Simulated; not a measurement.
Entries from a set of simulations; values are calculated unless marked as measured.

**vacancy in Al(100), 2x2: scattering by a point defect**

The cell holds 47 atoms: 47 Al. Cell: a = 5.725 Å, b = 5.725 Å, c = 24.288 Å, α = 90.0°, β = 90.0°, γ = 90.0°. It derives from Al. Regions: lead, 24 atoms (24 Al); scattering region, 23 atoms (23 Al). The structure is stacked along c, and the current runs across the ab planes.

* method: plane-wave DFT, PBE, PAW files; relaxation with the lead's layers held; PAW set soft_1 (and 2 further levels or steps)
* program: unnamed code
* settings of one run: cutoff 420 eV, 4×4×1 k-mesh, Fermi-Dirac occupations, smearing width 0.1 eV, face Al(100), defect vacancy, site vacancy, lateral cell 2x2, PAW set soft 1
* cost: 3 runs, 3 min in all on 4 threads of Intel Xeon 6975P-C (Granite Rapids), shared host (the runs of this entry)
* notes: This run has no spin polarisation although its electron count is odd. The program’s warnings: symmetry narrowed by constraints.
* share of channels that pass, rigid: 0.815
* area resistance, rigid: 0.153 fΩ m²
* resistivity per at.% from the area resistance, times 3/4, rigid: 2.27 µΩ cm
* share of channels that pass, relaxed: 0.831
* area resistance, relaxed: 0.139 fΩ m²
* resistivity per at.% from the area resistance, times 3/4, relaxed: 2.06 µΩ cm

The plane of defects adds 0.14 fΩ m². Scaled to one atomic per cent that is 2.7 µΩ cm as it stands and 2.1 with the factor 3/4 for isotropic scattering on a spherical Fermi surface; with the reflection in place of the resistance taken as linear in the density it would be 1.7. These are rough estimates of the dilute value, not bounds. One vacancy in each 2x2 cell reflects 17 % of the lead's channels.

[Hosts, paths, dates, database ids (printed as entryN), source tags and the programs' standing remarks are cut or masked in the printed files.]
